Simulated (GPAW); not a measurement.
Computed results, one entry a study.

### Ti2NOS MXene monolayer: simulated STM images

The cell holds 5 atoms: 1 S, 2 Ti, 1 N and 1 O. Cell: a = 3.051 Å, b = 3.051 Å, c = 22.982 Å, α = 90.0°, β = 90.0°, γ = 120.0°. Vacuum lies along c.

```
method                              : GPAW, PAW setups; slab in vacuum (and 1 further level or step)
program                             : GPAW 26.7.0
settings of one run                 : mode pw, cutoff 500 eV, PBE, k mesh (12, 12), fermi-dirac smearing, smearing width 0.05 eV, nbands 160, dipole on, probe 6.8 Å, height 3.5 Å, vac 9 Å, STM (-1.5, 2) V
cost                                : 2 runs, 28 min in all on 1 thread of Arm Neoverse V1, shared host (the runs of this entry)
notes                               : This run has no spin polarisation, although Ti can carry a moment. The images are of Tersoff-Hamann type: an s-wave tip, no tip-sample forces, heights closer than in a microscope. The cell holds an odd number of electrons, so without spin polarisation it must come out metallic and without a moment, whatever its true state. The layer’s cell and atoms come from the relaxation; spin-orbit coupling and temperature are left out.
work function, upper and lower face : 5.673 and 5.596 eV
dipole along the normal             : -0.00374 e Å
corrugation at -1.5 V               : 0.261 Å as printed, 0.19 Å or less without short-wave noise
corrugation at 2 V                  : 0.224 Å as printed, 0.14 Å or less without short-wave noise
```

At -1.5 V and 2 V GPAW's map carries short-wave noise, which can't be real at this height: without waves under 1.5 Å it spans 0.19 Å against 0.26 Å printed and 0.14 Å against 0.22 Å printed. The reading below uses the filtered value, which may still be too high. The corrugation at constant current is largest at -1.5 V, where the tip height varies by 0.19 Å over the cell. Negative sample bias images filled states, positive bias empty ones.

[Logs are printed without paths, hosts, clocks, repeated set-up lines and the standing remarks that a program may print on its own settings, such as how far it seeks lower states.]

[Hosts, paths, dates, database ids (printed as entryN), source tags and the programs' standing remarks are cut or masked in the printed files.]
